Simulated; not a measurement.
# Residual resistivity of an alloy: Os(0001) with 2 layers of random Os-Re, 2x2

How strongly does chemical disorder scatter in Os(0001) with 2 layers of random Os-Re, 2x2?

Main program and level: unnamed code; plane-wave DFT, PBE, PAW files; ballistic transport by layer matching (Landauer), zero bias; PAW set soft_1.

This is a report of a sequence of runs, with most program output left out.

## (1) Starting point

The cell holds 48 atoms: 42 Os and 6 Re. Its edges and angles: a = 5.468 Å, b = 5.468 Å, c = 25.918 Å, α = 90.0°, β = 90.0°, γ = 120.0°. It derives from Os. Regions: lead, 40 atoms (40 Os); scattering region, 8 atoms (6 Re and 2 Os). The structure is stacked along c, and the current runs across the ab planes.

## (2) With 2 alloy layers

In 2 layers a share of 0.75 of the sites is given to Re at random. The layers about the cell's end stay perfect and serve as the lead. Energies from -0.05 to 0.05 eV in steps of 0.05 eV are too few for the program's thermal sum, so it prints no conductance; for a metal the transmission near the Fermi level serves, at a fraction of the cost.

input.yaml

```yaml
crystal:
  lattice:
    - [5.4682, 0.0, 0.0]
    - [-2.7341, 4.735600113, 0.0]
    - [0.0, 0.0, 25.9182]
  atoms:
    - { symbol: Os, position: [0.1666666667, 0.3333333333, 0.0416666667] }
    - { symbol: Os, position: [0.1666666667, 0.8333333333, 0.0416666667] }
    - { symbol: Os, position: [0.6666666667, 0.3333333333, 0.0416666667] }
    - { symbol: Os, position: [0.6666666667, 0.8333333333, 0.0416666667] }
    - { symbol: Os, position: [0.3333333333, 0.1666666667, 0.125] }
    - { symbol: Os, position: [0.3333333333, 0.6666666667, 0.125] }
    - { symbol: Os, position: [0.8333333333, 0.1666666667, 0.125] }
    - { symbol: Os, position: [0.8333333333, 0.6666666667, 0.125] }
[... 36 atom lines left out ...]
    - { symbol: Os, position: [0.3333333333, 0.1666666667, 0.9583333333] }
    - { symbol: Os, position: [0.3333333333, 0.6666666667, 0.9583333333] }
    - { symbol: Os, position: [0.8333333333, 0.1666666667, 0.9583333333] }
    - { symbol: Os, position: [0.8333333333, 0.6666666667, 0.9583333333] }
kpoints:
  mp_grid: { grid: [5, 5, 1] }
hamiltonian:
  xc: pbe
  pseudopotentials: { kind: paw, paw: { folder: soft_1 } }
scf:
  occupations: { method: fermi_dirac, width: 0.1 }
output:
  transmission:
    leads: [[0, 8]]
    kmesh: [10, 10]
    e_range: [-0.05, 0.05]
    de: 0.05
  write_potential: true
  write_density: true
  volumetric_format: npy
```

Command:

```console
> dft run input.yaml --threads 4 --pin off --max-ram 15360MiB --backend cpu --events-out ev --progress --plain --runs-dir out
```

The job ended after 3.3 min (4 threads of AMD EPYC 7R13 (Zen 3), shared host; peak memory 6 GiB; 11 min of CPU time).

Numbers from this step:

```yaml
free_energy: -543424.7635 eV
energy_at_zero_smearing: -543424.2006 eV
fermi_energy: 25.97 eV
cell_area: 25.90 Å²
transmission_per_spin_nearest_the_fermi_level: 3.763
open_channels_per_spin_nearest_the_fermi_level: 4.55
step_of_the_lead_s_potential: 37.7 meV
```

Per spin. Table of transmission, zone mean by energy, zero at the Fermi level:

```tsv
energy (eV)	transmission, zone mean
-0.0500	3.75
0.0000	3.76
0.0500	3.77
```

Per spin. The open channels, zone mean, lead by energy, zero at the Fermi level:

```tsv
energy (eV)	open channels, zone mean, lead
-0.0500	4.5
0.0000	4.55
0.0500	4.55
```

Transmission over k1 and k2. At 0.0000 eV from the Fermi level.

Ten even steps from '0' (1.4) to '9' (10.3):
```
0233320000
0333333000
0333333300
0333553330
3233595332
0033355333
0003333333
0000333333
0000023332
3000030000
```
Columns: k1 (b1) from -0.5 to 0.4; rows upwards: k2 (b2) from -0.5 to 0.4.

Open channels over k1 and k2. At 0.0000 eV from the Fermi level.

Values, 10 rows by 10 columns:
```
 4.0  5.0  5.0  5.0  5.0  5.0  4.0  3.0  2.0  3.0
 3.0  5.0  5.0  5.0  5.0  5.0  5.0  3.0  2.0  2.0
 3.0  5.0  5.0  5.0  5.0  5.0  5.0  5.0  3.0  3.0
 4.0  5.0  5.0  5.0  7.0  7.0  5.0  5.0  5.0  4.0
 6.0  5.0  5.0  5.0  7.0 11.0  7.0  5.0  5.0  5.0
 4.0  4.0  5.0  5.0  5.0  7.0  7.0  5.0  5.0  5.0
 3.0  3.0  3.0  5.0  5.0  5.0  5.0  5.0  5.0  5.0
 3.0  2.0  2.0  3.0  5.0  5.0  5.0  5.0  5.0  5.0
 4.0  3.0  2.0  3.0  4.0  5.0  5.0  5.0  5.0  5.0
 6.0  4.0  3.0  3.0  4.0  6.0  4.0  3.0  3.0  4.0
```
Columns: k1 (b1) from -0.5 to 0.4; rows upwards: k2 (b2) from -0.5 to 0.4.

Over the solved energies the transmission per spin lies between 3.75 and 3.77, out of 4.53 channels of the lead on average (up to 4.55). The log calls the step of a lead's potential too much.

## (3) With 6 alloy layers

In 6 layers a share of 0.75 of the sites is given to Re at random. A fresh draw is used; the growth of the resistance with length is what counts.

System of this step: Os(0001) with 6 layers of random Os-Re, 2x2. The cell holds 64 atoms: 46 Os and 18 Re. Cell: a = 5.468 Å, b = 5.468 Å, c = 34.558 Å, α = 90.0°, β = 90.0°, γ = 120.0°. It derives from Os. Regions: lead, 40 atoms (40 Os); scattering region, 24 atoms (6 Os and 18 Re). The structure is stacked along c, and the current runs across the ab planes.

input.yaml

```yaml
crystal:
  lattice:
    - [5.4682, 0.0, 0.0]
    - [-2.7341, 4.735600113, 0.0]
    - [0.0, 0.0, 34.5576]
  atoms:
    - { symbol: Os, position: [0.1666666667, 0.3333333333, 0.03125] }
    - { symbol: Os, position: [0.1666666667, 0.8333333333, 0.03125] }
    - { symbol: Os, position: [0.6666666667, 0.3333333333, 0.03125] }
    - { symbol: Os, position: [0.6666666667, 0.8333333333, 0.03125] }
    - { symbol: Os, position: [0.3333333333, 0.1666666667, 0.09375] }
    - { symbol: Os, position: [0.3333333333, 0.6666666667, 0.09375] }
    - { symbol: Os, position: [0.8333333333, 0.1666666667, 0.09375] }
    - { symbol: Os, position: [0.8333333333, 0.6666666667, 0.09375] }
[... 52 atom lines left out ...]
    - { symbol: Os, position: [0.3333333333, 0.1666666667, 0.96875] }
    - { symbol: Os, position: [0.3333333333, 0.6666666667, 0.96875] }
    - { symbol: Os, position: [0.8333333333, 0.1666666667, 0.96875] }
    - { symbol: Os, position: [0.8333333333, 0.6666666667, 0.96875] }
kpoints:
  mp_grid: { grid: [5, 5, 1] }
hamiltonian:
  xc: pbe
  pseudopotentials: { kind: paw, paw: { folder: soft_1 } }
scf:
  occupations: { method: fermi_dirac, width: 0.1 }
output:
  transmission:
    leads: [[0, 8]]
    kmesh: [10, 10]
    e_range: [-0.05, 0.05]
    de: 0.05
  write_potential: true
  write_density: true
  volumetric_format: npy
```

It took 11 min on 4 threads; peak memory 10 GiB; 40 min of CPU time.

Numbers from this step:

```yaml
free_energy: -719400.4279 eV
energy_at_zero_smearing: -719399.7321 eV
fermi_energy: 25.88 eV
transmission_per_spin_nearest_the_fermi_level: 3.114
step_of_the_lead_s_potential: 38.5 meV
```

Per spin. Transmission, zone mean against energy, zero at the Fermi level:

```tsv
energy (eV)	transmission, zone mean
-0.0500	3.03
0.0000	3.11
0.0500	3.15
```

Over the solved energies the transmission per spin lies between 3.03 and 3.15, out of 4.53 channels of the lead on average (up to 4.55). The log calls the step of a lead's potential too much.

## (4) With 10 alloy layers

In 10 layers a share of 0.75 of the sites is given to Re at random. A fresh draw is used; the growth of the resistance with length is what counts.

System of this step: Os(0001) with 10 layers of random Os-Re, 2x2. The cell holds 80 atoms: 50 Os and 30 Re. Its edges and angles: a = 5.468 Å, b = 5.468 Å, c = 43.197 Å, α = 90.0°, β = 90.0°, γ = 120.0°. It derives from Os. Regions: lead, 40 atoms (40 Os); scattering region, 40 atoms (30 Re and 10 Os). The structure is stacked along c, and the current runs across the ab planes.

input.yaml

```yaml
crystal:
  lattice:
    - [5.4682, 0.0, 0.0]
    - [-2.7341, 4.735600113, 0.0]
    - [0.0, 0.0, 43.197]
  atoms:
    - { symbol: Os, position: [0.1666666667, 0.3333333333, 0.025] }
    - { symbol: Os, position: [0.1666666667, 0.8333333333, 0.025] }
    - { symbol: Os, position: [0.6666666667, 0.3333333333, 0.025] }
    - { symbol: Os, position: [0.6666666667, 0.8333333333, 0.025] }
    - { symbol: Os, position: [0.3333333333, 0.1666666667, 0.075] }
    - { symbol: Os, position: [0.3333333333, 0.6666666667, 0.075] }
    - { symbol: Os, position: [0.8333333333, 0.1666666667, 0.075] }
    - { symbol: Os, position: [0.8333333333, 0.6666666667, 0.075] }
[... 68 atom lines left out ...]
    - { symbol: Os, position: [0.3333333333, 0.1666666667, 0.975] }
    - { symbol: Os, position: [0.3333333333, 0.6666666667, 0.975] }
    - { symbol: Os, position: [0.8333333333, 0.1666666667, 0.975] }
    - { symbol: Os, position: [0.8333333333, 0.6666666667, 0.975] }
kpoints:
  mp_grid: { grid: [5, 5, 1] }
hamiltonian:
  xc: pbe
  pseudopotentials: { kind: paw, paw: { folder: soft_1 } }
scf:
  occupations: { method: fermi_dirac, width: 0.1 }
output:
  transmission:
    leads: [[0, 8]]
    kmesh: [10, 10]
    e_range: [-0.05, 0.05]
    de: 0.05
  write_potential: true
  write_density: true
  volumetric_format: npy
```

The job ended after 16 min (4 threads; peak memory 8.6 GiB).

Numbers from this step:

| Property | Result |
| --- | --- |
| free energy | -895375.5376 eV |
| energy at zero smearing | -895374.6440 eV |
| Fermi energy | 25.83 eV |
| transmission per spin nearest the Fermi level | 2.917 |
| step of the lead's potential | 21.9 meV |

Per spin. The transmission, zone mean by energy, zero at the Fermi level:

```tsv
energy (eV)	transmission, zone mean
-0.0500	2.86
0.0000	2.92
0.0500	2.96
```

Over the solved energies the transmission per spin lies between 2.86 and 2.96, out of 4.53 channels of the lead on average (up to 4.55).

## (5) Resistance against length

This step: plane-wave DFT, PBE, PAW files; ballistic transport by layer matching (Landauer), zero bias; residual resistivity from the slope of the area resistance, atoms on the host's lattice; PAW set soft_1.

Numbers from this step:

* resistivity: 15.07 µΩ cm
* intercept: 0.1063 fΩ m²
* scatter about the fit: 0.02847 fΩ m²

Resistance, by row:

```tsv
run	length (Å)	T	channels N	RA (fΩ m²)
n2	4.32	3.762	4.533	0.1512
n6	12.96	3.097	4.533	0.3418
n10	21.6	2.909	4.533	0.4116
```

The area resistance by length of the alloy:

```tsv
length of the alloy (Å)	area resistance (fΩ m²)
4.32	0.151
12.96	0.342
21.60	0.412
```

The area resistance goes from 0.15 to 0.41 fΩ m² between 4.3 and 21.6 Å, a slope of 15 µΩ cm.

By hand from the end points: (0.4116 − 0.1512) fΩ m² / (21.60 − 4.32) Å = 15 µΩ cm, since 1 fΩ m² per Å is 1000 µΩ cm.

## (6) Results

| Item | Value |
| --- | --- |
| resistivity from the slope | 15.1 µΩ cm |
| area resistance over 4.32 Å | 0.151 fΩ m² |
| area resistance over 13.0 Å | 0.342 fΩ m² |
| area resistance over 21.6 Å | 0.412 fΩ m² |

What this shows: The slope gives 15 µΩ cm. The points scatter by 0.028 fΩ m² about the line, with one random draw a length in a 2x2 cell, so the slope is a rough value. Read with a model of isotropic scattering on a spherical Fermi surface and the lead's 1.4×10¹⁵ S/m², this slope means a mean free path near 40 Å (a rough figure, since the alloy's own channel count differs); over these lengths the model's slope is 1.09 times its bulk resistivity, which would be 14 µΩ cm. The atoms sit on the host's lattice, so scattering by size misfit is left out. Spin-orbit coupling is left out, which matters for Os and Re. A lead's potential steps by up to 38 meV from period to period, which the log calls too much, so longer leads could move the result.

[Logs are printed without paths, hosts, clocks, repeated set-up lines and the standing remarks that a program may print on its own settings, such as how far it seeks lower states.]

[Hosts, paths, dates, database ids (printed as entryN), source tags and the programs' standing remarks are cut or masked in the printed files.]
